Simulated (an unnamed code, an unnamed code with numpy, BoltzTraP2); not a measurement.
# Band extrema and thermoelectric coefficients of RbLiH2 (invented, started as alpha-NaFeO2), part 3 of 3

Aim: where do the bands of RbLiH2 (invented, started as alpha-NaFeO2) have their extrema, how heavy are electrons and holes, and what Seebeck coefficient follows?

unnamed code; DFT PBEsol, scalar-relativistic, plane waves, PAW.

So far. Step 6 (Band mesh and path): On this path the gap is indirect, 2.48 eV, with the valence top at L and the conduction bottom at F. The least direct gap is 2.62 eV. Step 9 (Curvature at the band edges): The refined gap is 2.478 eV, 26 meV under the value on the ground-state mesh, which misses an extremum.

**10. Transport from the interpolated bands**

Boltzmann transport with one relaxation time: doping only moves the chemical potential, and τ drops out of the Seebeck and Hall coefficients.

This step: DFT PBEsol, scalar-relativistic, plane waves, PAW (unnamed code with numpy post-processing).

Numbers from this step:

| Item | Value |
| --- | --- |
| hole density-of-states mass at 300 K | 3.68 m_e, all valleys |
| electron density-of-states mass at 300 K | 2.08 m_e, all valleys; rough where light |
| gap used | 2.478 eV |

Rigid bands, constant relaxation time; rows that the mesh does not resolve are left out; y agrees with x. Transport, by row, the first 40 of 48 rows:

| T (K) | doping (cm^-3, + holes) | mu - E_VBM (eV) | S x (uV/K) | S z (uV/K) | sigma/tau x (1/(Ω m s)) | sigma/tau z (1/(Ω m s)) | kappa_e/tau x (W/(m K s)) | kappa_e/tau z (W/(m K s)) | S² sigma/tau x (W/(m K² s)) | S² sigma/tau z (W/(m K² s)) | R_H, B along z (cm³/C) | Lorenz number (1e-8 V²/K²) | conductivity mass (m_e) | minority/majority carriers | mean S with tau ~ 1/DOS (uV/K) |
| --- | --- | --- | --- | --- | --- | --- | --- | --- | --- | --- | --- | --- | --- | --- | --- |
| 300 | -1.00e21 | 2.636 | -68.8 | -55.5 | 5.88e19 | 1.32e19 | 3.91e14 | 8.74e13 | 2.78e11 | 4.08e10 | -0.00622 | 2.22 | 0.647 | 9.30e-46 | -49.3 |
| 300 | -3.00e20 | 2.545 | -132.1 | -118.6 | 1.78e19 | 4.73e18 | 1.13e14 | 2.74e13 | 3.10e11 | 6.66e10 | -0.0208 | 2.09 | 0.63 | 1.00e-43 | -92 |
| 300 | -1.00e20 | 2.496 | -209.8 | -199.5 | 5.89e18 | 1.64e18 | 3.54e13 | 8.79e12 | 2.59e11 | 6.53e10 | -0.0623 | 1.98 | 0.63 | 2.10e-42 | -164.5 |
| 300 | -3.00e19 | 2.457 | -306.8 | -298.2 | 1.76e18 | 4.96e17 | 1.03e13 | 2.57e12 | 1.66e11 | 4.41e10 | -0.208 | 1.92 | 0.631 | 3.10e-41 | -258.5 |
| 300 | -1.00e19 | 2.427 | -399.4 | -391.4 | 5.86e17 | 1.66e17 | 3.40e12 | 8.49e11 | 9.36e10 | 2.54e10 | -0.623 | 1.9 | 0.632 | 3.00e-40 | -350 |
| 300 | -3.00e18 | 2.395 | -502.5 | -494.6 | 1.76e17 | 4.97e16 | 1.02e12 | 2.54e11 | 4.44e10 | 1.22e10 | -2.08 | 1.9 | 0.632 | 3.50e-39 | -452.6 |
| 300 | -1.00e18 | 2.366 | -596.9 | -589.2 | 5.86e16 | 1.66e16 | 3.38e11 | 8.46e10 | 2.09e10 | 5.75e9 | -6.23 | 1.9 | 0.632 | 3.20e-38 | -546.9 |
| 300 | -1.00e17 | 2.306 | -795.2 | -787.5 | 5.86e15 | 1.66e15 | 3.38e10 | 8.45e9 | 3.71e9 | 1.03e9 | -62.3 | 1.89 | 0.632 | 3.20e-36 | -745.2 |
| 300 | 1.00e17 | 0.1933 | 845 | 841.3 | 2.56e15 | 4.07e15 | 1.32e10 | 2.04e10 | 1.83e9 | 2.88e9 | 42.2 | 1.69 | 0.92 | 3.20e-36 | 810.6 |
| 300 | 1.00e18 | 0.1338 | 646.6 | 642.9 | 2.56e16 | 4.07e16 | 1.32e11 | 2.04e11 | 1.07e10 | 1.68e10 | 4.22 | 1.69 | 0.92 | 3.20e-38 | 612.2 |
| 300 | 3.00e18 | 0.1053 | 552 | 548.3 | 7.68e16 | 1.22e17 | 3.96e11 | 6.11e11 | 2.34e10 | 3.67e10 | 1.41 | 1.7 | 0.92 | 3.50e-39 | 517.6 |
| 300 | 1.00e19 | 0.0737 | 448.5 | 444.8 | 2.56e17 | 4.07e17 | 1.32e12 | 2.04e12 | 5.14e10 | 8.05e10 | 0.421 | 1.7 | 0.92 | 3.10e-40 | 414.1 |
| 300 | 3.00e19 | 0.0442 | 354.4 | 350.8 | 7.67e17 | 1.22e18 | 4.00e12 | 6.17e12 | 9.63e10 | 1.50e11 | 0.14 | 1.71 | 0.921 | 3.30e-41 | 320.4 |
| 300 | 1.00e20 | 0.009 | 253 | 249.3 | 2.55e18 | 4.04e18 | 1.36e13 | 2.10e13 | 1.63e11 | 2.51e11 | 0.0421 | 1.76 | 0.925 | 2.50e-42 | 219.6 |
| 300 | 3.00e20 | -0.031 | 165.3 | 161.6 | 7.60e18 | 1.19e19 | 4.32e13 | 6.63e13 | 2.08e11 | 3.11e11 | 0.014 | 1.88 | 0.935 | 1.80e-43 | 133.4 |
| 300 | 1.00e21 | -0.1013 | 86.3 | 82.9 | 2.45e19 | 3.73e19 | 1.59e14 | 2.38e14 | 1.82e11 | 2.56e11 | 0.00417 | 2.14 | 0.979 | 3.60e-45 | 55.1 |
| 600 | -1.00e21 | 2.624 | -118 | -102.7 | 5.80e19 | 1.26e19 | 6.74e14 | 1.45e14 | 8.08e11 | 1.33e11 | -0.00621 | 1.93 | 0.657 | 4.30e-23 | -94.7 |
| 600 | -3.00e20 | 2.514 | -206 | -187.7 | 1.76e19 | 4.24e18 | 1.96e14 | 4.34e13 | 7.47e11 | 1.49e11 | -0.0207 | 1.84 | 0.643 | 1.20e-21 | -165.6 |
| 600 | -1.00e20 | 2.443 | -294.8 | -276.6 | 5.87e18 | 1.46e18 | 6.42e13 | 1.43e13 | 5.10e11 | 1.12e11 | -0.0622 | 1.8 | 0.64 | 1.40e-20 | -249.1 |
| 600 | -3.00e19 | 2.375 | -396.3 | -378.4 | 1.76e18 | 4.44e17 | 1.91e13 | 4.27e12 | 2.77e11 | 6.36e10 | -0.207 | 1.79 | 0.639 | 1.70e-19 | -348.7 |
| 600 | -1.00e19 | 2.317 | -490.3 | -472.5 | 5.87e17 | 1.49e17 | 6.36e12 | 1.42e12 | 1.41e11 | 3.32e10 | -0.622 | 1.78 | 0.639 | 1.60e-18 | -442.2 |
| 600 | -3.00e18 | 2.254 | -593.9 | -576 | 1.76e17 | 4.46e16 | 1.91e12 | 4.26e11 | 6.21e10 | 1.48e10 | -2.07 | 1.78 | 0.639 | 1.80e-17 | -545.5 |
| 600 | -1.00e18 | 2.197 | -688.5 | -670.6 | 5.87e16 | 1.49e16 | 6.35e11 | 1.42e11 | 2.78e10 | 6.70e9 | -6.22 | 1.78 | 0.639 | 1.60e-16 | -640 |
| 600 | -1.00e17 | 2.078 | -886.9 | -869 | 5.87e15 | 1.49e15 | 6.35e10 | 1.42e10 | 4.62e9 | 1.12e9 | -62.2 | 1.78 | 0.639 | 1.60e-14 | -838.4 |
| 600 | 1.00e17 | 0.4368 | 929 | 922.6 | 2.44e15 | 3.73e15 | 2.54e10 | 3.67e10 | 2.10e9 | 3.18e9 | 41.4 | 1.7 | 0.982 | 1.60e-14 | 883.4 |
| 600 | 1.00e18 | 0.3177 | 730.6 | 724.2 | 2.44e16 | 3.73e16 | 2.54e11 | 3.67e11 | 1.30e10 | 1.96e10 | 4.14 | 1.7 | 0.982 | 1.60e-16 | 685 |
| 600 | 3.00e18 | 0.2608 | 635.9 | 629.6 | 7.31e16 | 1.12e17 | 7.64e11 | 1.10e12 | 2.96e10 | 4.44e10 | 1.38 | 1.7 | 0.982 | 1.80e-17 | 590.4 |
| 600 | 1.00e19 | 0.1983 | 532.3 | 525.9 | 2.44e17 | 3.73e17 | 2.55e12 | 3.68e12 | 6.90e10 | 1.03e11 | 0.414 | 1.7 | 0.983 | 1.60e-18 | 486.7 |
| 600 | 3.00e19 | 0.1406 | 437.9 | 431.6 | 7.30e17 | 1.12e18 | 7.66e12 | 1.10e13 | 1.40e11 | 2.08e11 | 0.138 | 1.7 | 0.984 | 1.80e-19 | 392.3 |
| 600 | 1.00e20 | 0.0754 | 335.3 | 328.9 | 2.43e18 | 3.71e18 | 2.57e13 | 3.70e13 | 2.73e11 | 4.01e11 | 0.0413 | 1.72 | 0.988 | 1.50e-20 | 289.6 |
| 600 | 3.00e20 | 0.0103 | 244 | 237.4 | 7.22e18 | 1.10e19 | 7.84e13 | 1.13e14 | 4.30e11 | 6.17e11 | 0.0137 | 1.77 | 0.999 | 1.40e-21 | 197.9 |
| 600 | 1.00e21 | -0.08 | 152.2 | 145.1 | 2.33e19 | 3.46e19 | 2.70e14 | 3.83e14 | 5.39e11 | 7.28e11 | 0.00404 | 1.9 | 1.04 | 7.50e-23 | 105 |
| 900 | -1.00e21 | 2.603 | -152.3 | -138 | 5.70e19 | 1.19e19 | 9.09e14 | 1.90e14 | 1.32e12 | 2.27e11 | -0.0062 | 1.77 | 0.671 | 2.30e-15 | -128.5 |
| 900 | -3.00e20 | 2.468 | -248.5 | -231 | 1.73e19 | 3.89e18 | 2.64e14 | 5.63e13 | 1.07e12 | 2.07e11 | -0.0207 | 1.68 | 0.658 | 4.30e-14 | -214.1 |
| 900 | -1.00e20 | 2.371 | -340.6 | -322.4 | 5.79e18 | 1.33e18 | 8.71e13 | 1.87e13 | 6.72e11 | 1.38e11 | -0.0621 | 1.66 | 0.655 | 4.50e-13 | -302.4 |
| 900 | -3.00e19 | 2.273 | -443.4 | -425 | 1.74e18 | 4.03e17 | 2.60e13 | 5.58e12 | 3.42e11 | 7.28e10 | -0.207 | 1.65 | 0.654 | 5.30e-12 | -403.8 |
| 900 | -1.00e19 | 2.187 | -537.8 | -519.4 | 5.80e17 | 1.35e17 | 8.67e12 | 1.86e12 | 1.68e11 | 3.63e10 | -0.622 | 1.65 | 0.653 | 4.90e-11 | -497.8 |
| 900 | -3.00e18 | 2.093 | -641.5 | -623 | 1.74e17 | 4.04e16 | 2.60e12 | 5.58e11 | 7.16e10 | 1.57e10 | -2.07 | 1.65 | 0.653 | 5.40e-10 | -601.3 |
| 900 | -1.00e18 | 2.008 | -736.1 | -717.7 | 5.80e16 | 1.35e16 | 8.66e11 | 1.86e11 | 3.14e10 | 6.94e9 | -6.22 | 1.65 | 0.653 | 4.90e-9 | -695.9 |
| 900 | -1.00e17 | 1.829 | -934.5 | -916.1 | 5.80e15 | 1.35e15 | 8.66e10 | 1.86e10 | 5.06e9 | 1.13e9 | -62.2 | 1.65 | 0.653 | 4.90e-7 | -894.3 |

Mean of the diagonal. The Seebeck coefficient by p-type doping:

| p-type doping (cm^-3) | 300 K (μV/K) | 600 K (μV/K) | 900 K (μV/K) |
| --- | --- | --- | --- |
| 1.0e17 | 844 | 927 | 977 |
| 1.0e18 | 645 | 728 | 778 |
| 3.0e18 | 551 | 634 | 684 |
| 1.0e19 | 447 | 530 | 580 |
| 3.0e19 | 353 | 436 | 486 |
| 1.0e20 | 252 | 333 | 382 |
| 3.0e20 | 164 | 242 | 290 |
| 1.0e21 | 85.1 | 150 | 193 |

The density of states has structure finer than the step of the table below, so its rows give means over 0.2 eV, whole bins alone (the curve runs from -1.5 to 3.96 eV). Peaks (eV: height): -0.50: 4.67, 3.92: 2.13.

Table of density of states by energy, zero at the valence-band maximum; means over each step:

energy (eV), density of states (states/eV/cell) and a bar:
```
     -1.4       1.37 ############
     -1.2       1.22 ##########
     -1.0       1.02 #########
     -0.8       1.56 #############
     -0.6       3.53 ##############################
     -0.4       2.38 ####################
     -0.2       1.35 ###########
      0.0       0.29 ##
      0.2       0.00 
      0.4       0.00 
      0.6       0.00 
      0.8       0.00 
      1.0       0.00 
      1.2       0.00 
      1.4       0.00 
      1.6       0.00 
      1.8       0.00 
      2.0       0.00 
      2.2       0.00 
      2.4       0.02 
      2.6       0.52 ####
      2.8       0.75 ######
      3.0       0.87 #######
      3.2       0.99 ########
      3.4       1.11 #########
      3.6       1.32 ###########
      3.8       1.66 ##############
```

Settings: bands on 15×15×15 points, 1943 star functions (5 a point), sums on 105×105×105; no shift of the gap.

The thermal density-of-states mass of electrons, 2.1 mₑ, agrees with 2.0 mₑ from the curvature and the valley count.

**11. BoltzTraP2**

A public code on the same bands checks the own sums.

This step: DFT PBEsol, scalar-relativistic, plane waves, PAW; rigid bands, constant relaxation time (BoltzTraP2 26.3.1).

The run is started by

```
$ btp2 -vv -n 2 interpolate -m 10 -e -0.12 -E 0.12 boltztrap.boltztrap
$ btp2 -vv -n 2 integrate interpolation.bt2 200:900:200
```

Numbers of over 12 decimals in the logs are rounded to 6 here.

What it wrote:

```text
[... loader messages cut ...]
INFO    │ successfully loaded a VASP calculation
INFO    │ Fermi energy: 0.143708
INFO    │ Number of independent second-order linear response tensors: 2
INFO    │ Nvalence (before BANDANA) = 14.0
INFO    │ BANDANA output
INFO    │ 5 -0.028642 0.070654 True
INFO    │ 6 0.026708 0.097869 True
INFO    │ 7 0.189546 0.273545 True
INFO    │ 8 0.244090 0.353296 True
INFO    │ Nvalence (after BANDANA chops off low and high lying bands) = 4.0
INFO    │ there are 344 irreducible k points in the input
INFO    │ 3440 irreducible k points have been requested
INFO    │ 12 unique rotations
INFO    │ 41280 total k points in the sphere
INFO    │ 3608 irreducible k points have been generated
INFO    │ the interpolation took 1.2 s
INFO    │ about to save the results to <dir>
INFO    │ saving the results took 0.166 s
INFO    │ successfully loaded a BT2 calculation
INFO    │ Fermi energy: 0.143708
INFO    │ sucessfully loaded interpolation.bt2
INFO    │ rebuilding the bands took 1.21 s
INFO    │ computing the DOS took 0.766 s
INFO    │ smoothing the DOS took 0.00145 s
INFO    │ Temperatures: [200. 400. 600. 800.]
INFO    │ Fermi level from DFT: 0.143708
INFO    │ Refined Fermi level: 0.143341
INFO    │ Intrinsic chemical potential for each T: [0.14334072 0.14334072 0.14334072 0.14334072]
INFO    │ Chemical potentials: [-0.00538385 -0.00506741 -0.00475098 ...  0.32940465  0.32972109
INFO    │   0.33003752]
INFO    │ computing the FD moments took 1.09 s
INFO    │ trace output file: interpolation.trace
INFO    │ conductivity/seebeck output file: interpolation.condtens
INFO    │ Hall coefficient output file: interpolation.halltens
INFO    │ JSON output file: interpolation.btj
```

Elapsed: 12 s, on 2 threads of Arm Neoverse N1, shared host; peak memory 0.45 GiB.

Resolved: 1.6 or more steps of the interpolation mesh to the thermal or Fermi wavevector, and some 400 points in the thermal shell; interpolated between the rows of .condtens and .halltens to the stated doping; y agrees with x. Transport, by row, the first 40 of 48 rows:

| T (K) | doping (cm^-3, + holes) | mu - E_VBM (eV) | S x (uV/K) | S z (uV/K) | sigma/tau x (1/(Ω m s)) | sigma/tau z (1/(Ω m s)) | kappa_e/tau x (W/(m K s)) | kappa_e/tau z (W/(m K s)) | R_H xyz, B along z (cm³/C) | resolved by the mesh |
| --- | --- | --- | --- | --- | --- | --- | --- | --- | --- | --- |
| 200 | -1.00e21 | 2.638 | -48 | -37.5 | 5.92e19 | 1.36e19 | 2.73e14 | 6.15e13 | -0.00619 | yes |
| 200 | -3.00e20 | 2.551 | -93.9 | -84.8 | 1.78e19 | 4.91e18 | 7.87e13 | 2.02e13 | -0.0208 | no |
| 200 | -1.00e20 | 2.507 | -160.9 | -156.3 | 5.87e18 | 1.69e18 | 2.44e13 | 6.54e12 | -0.0623 | no |
| 200 | -3.00e19 | 2.477 | -252.2 | -249 | 1.78e18 | 5.14e17 | 6.93e12 | 1.88e12 | -0.205 | no |
| 200 | -1.00e19 | 2.455 | -343.3 | -340.5 | 5.94e17 | 1.72e17 | 2.26e12 | 6.18e11 | -0.611 | no |
| 200 | -1.00e18 | 2.414 | -540 | -537.4 | 5.95e16 | 1.72e16 | 2.24e11 | 6.12e10 | -6.1 | no |
| 200 | 1.00e18 | 0.0797 | 599.1 | 595 | 2.60e16 | 4.24e16 | 8.95e10 | 1.43e11 | 4.19 | yes |
| 200 | 1.00e19 | 0.0394 | 401.3 | 397.2 | 2.60e17 | 4.24e17 | 9.01e11 | 1.44e12 | 0.42 | yes |
| 200 | 3.00e19 | 0.0191 | 308 | 304 | 7.79e17 | 1.26e18 | 2.73e12 | 4.36e12 | 0.14 | yes |
| 200 | 1.00e20 | -0.0064 | 208.6 | 205 | 2.59e18 | 4.17e18 | 9.42e12 | 1.49e13 | 0.042 | yes |
| 200 | 3.00e20 | -0.0388 | 125.5 | 122.3 | 7.72e18 | 1.22e19 | 3.05e13 | 4.77e13 | 0.014 | yes |
| 200 | 1.00e21 | -0.1047 | 58.5 | 56.4 | 2.47e19 | 3.78e19 | 1.12e14 | 1.71e14 | 0.00423 | yes |
| 400 | -1.00e21 | 2.633 | -87.3 | -72.8 | 5.86e19 | 1.30e19 | 4.93e14 | 1.09e14 | -0.00621 | yes |
| 400 | -3.00e20 | 2.537 | -162.1 | -145.9 | 1.77e19 | 4.54e18 | 1.43e14 | 3.34e13 | -0.0208 | yes |
| 400 | -1.00e20 | 2.481 | -244.7 | -230.4 | 5.90e18 | 1.58e18 | 4.63e13 | 1.09e13 | -0.0623 | yes |
| 400 | -3.00e19 | 2.433 | -343.7 | -330.3 | 1.77e18 | 4.81e17 | 1.37e13 | 3.24e12 | -0.207 | yes |
| 400 | -1.00e19 | 2.393 | -436.9 | -423.9 | 5.90e17 | 1.61e17 | 4.53e12 | 1.07e12 | -0.621 | yes |
| 400 | -1.00e18 | 2.313 | -634.6 | -621.8 | 5.90e16 | 1.61e16 | 4.50e11 | 1.07e11 | -6.21 | yes |
| 400 | 1.00e18 | 0.1919 | 680 | 675.2 | 2.53e16 | 3.99e16 | 1.75e11 | 2.65e11 | 4.19 | yes |
| 400 | 1.00e19 | 0.1121 | 481.9 | 477.1 | 2.53e17 | 3.98e17 | 1.76e12 | 2.66e12 | 0.419 | yes |
| 400 | 3.00e19 | 0.0732 | 387.7 | 382.9 | 7.58e17 | 1.19e18 | 5.30e12 | 8.02e12 | 0.14 | yes |
| 400 | 1.00e20 | 0.0281 | 285.7 | 281 | 2.52e18 | 3.95e18 | 1.79e13 | 2.71e13 | 0.0419 | yes |
| 400 | 3.00e20 | -0.02 | 196.1 | 191.5 | 7.50e18 | 1.16e19 | 5.59e13 | 8.38e13 | 0.0139 | yes |
| 400 | 1.00e21 | -0.0961 | 111.2 | 106.4 | 2.41e19 | 3.65e19 | 2.01e14 | 2.95e14 | 0.00413 | yes |
| 600 | -1.00e21 | 2.624 | -118 | -102.7 | 5.80e19 | 1.26e19 | 6.73e14 | 1.45e14 | -0.00621 | yes |
| 600 | -3.00e20 | 2.514 | -206 | -187.7 | 1.76e19 | 4.24e18 | 1.96e14 | 4.35e13 | -0.0207 | yes |
| 600 | -1.00e20 | 2.443 | -294.6 | -276.4 | 5.87e18 | 1.46e18 | 6.44e13 | 1.44e13 | -0.0622 | yes |
| 600 | -3.00e19 | 2.375 | -396 | -378 | 1.76e18 | 4.45e17 | 1.92e13 | 4.29e12 | -0.207 | yes |
| 600 | -1.00e19 | 2.317 | -489.9 | -472 | 5.88e17 | 1.49e17 | 6.38e12 | 1.43e12 | -0.622 | yes |
| 600 | -1.00e18 | 2.197 | -688 | -670.1 | 5.88e16 | 1.49e16 | 6.36e11 | 1.42e11 | -6.22 | yes |
| 600 | 1.00e18 | 0.3177 | 730.4 | 723.8 | 2.44e16 | 3.74e16 | 2.54e11 | 3.67e11 | 4.14 | yes |
| 600 | 1.00e19 | 0.1982 | 532.1 | 525.5 | 2.44e17 | 3.74e17 | 2.55e12 | 3.69e12 | 0.414 | yes |
| 600 | 3.00e19 | 0.1406 | 437.8 | 431.2 | 7.31e17 | 1.12e18 | 7.67e12 | 1.11e13 | 0.138 | yes |
| 600 | 1.00e20 | 0.0754 | 335.2 | 328.6 | 2.43e18 | 3.71e18 | 2.58e13 | 3.72e13 | 0.0413 | yes |
| 600 | 3.00e20 | 0.0103 | 243.9 | 237.2 | 7.22e18 | 1.10e19 | 7.86e13 | 1.13e14 | 0.0137 | yes |
| 600 | 1.00e21 | -0.08 | 152.3 | 145.1 | 2.33e19 | 3.46e19 | 2.70e14 | 3.83e14 | 0.00404 | yes |
| 800 | -1.00e21 | 2.611 | -142 | -127.3 | 5.74e19 | 1.21e19 | 8.33e14 | 1.75e14 | -0.00621 | yes |
| 800 | -3.00e20 | 2.485 | -236.3 | -218.3 | 1.74e19 | 3.99e18 | 2.42e14 | 5.22e13 | -0.0207 | yes |
| 800 | -1.00e20 | 2.397 | -327.6 | -309 | 5.82e18 | 1.37e18 | 7.99e13 | 1.73e13 | -0.0622 | yes |
| 800 | -3.00e19 | 2.309 | -430.1 | -411.4 | 1.75e18 | 4.15e17 | 2.39e13 | 5.18e12 | -0.207 | yes |

Where its mesh resolves the carriers it lies within 1 µV/K of the own sums, in the mean over directions.

**12. Outcome**

- gap: 2.478 eV, indirect
- valence-band maximum: k = (0.03, 0.03, 0.52)
- conduction-band minimum: F
- electron masses (mₑ): 0.398, 0.478, 4.62
- electron valleys: 3
- hole masses (mₑ): 0.353, 2.23, 17.7
- hole valleys: 6
- Seebeck coefficient at 300 K, n-type 1e19 cm⁻³ (x, y, z): -399, -399, -391 µV/K
- Seebeck coefficient at 300 K, p-type 1e19 cm⁻³ (x, y, z): 448, 448, 445 µV/K

What this shows: RbLiH2 (invented, started as alpha-NaFeO2) has an indirect gap of 2.48 eV at this level, from k = (0.03, 0.03, 0.52) to F, with conductivity masses of 0.62 mₑ (from the curvature) for electrons and 0.9 mₑ for holes. The conduction valley is strongly anisotropic: its heaviest mass is 12 times its lightest. A second conduction valley lies only 0.016 eV higher, about kT at 300 K or less and within the error of the functional, so it shares the electrons and the place of the minimum is not settled. At 1e20 cm⁻³ and 300 K the power factor over τ is about equal for electrons and holes. BoltzTraP2 and the finer own interpolation differ by 0 µV/K in the median over 12 shared points, 0 at most. Between 1e17 and 1e18 cm⁻³ the Seebeck coefficient of holes falls by 198 µV/K, the (k/e) ln 10 = 198 µV/K a decade of a non-degenerate gas. Semilocal functionals usually give gaps that are too small, and light masses that are too light along with them. Spin–orbit coupling is left out, which can shift and split bands of the heavier elements. The structure was built on a prototype and is not known to exist; its stability against other structures was not tested. A zone-centre mode is imaginary: this structure is unstable and would distort. An elastic constant combination is negative: this structure is mechanically unstable. A valley off the symmetry points is so flat that its masses mean little at room temperature.

[Launcher and loader lines and one remark on files are left out of these logs.]

[Logs are printed without paths, hosts, clocks, repeated set-up lines and the standing remarks that a program may print on its own settings, such as how far it seeks lower states.]

[Hosts, paths, dates, database ids (printed as entryN), source tags and the programs' standing remarks are cut or masked in the printed files.]
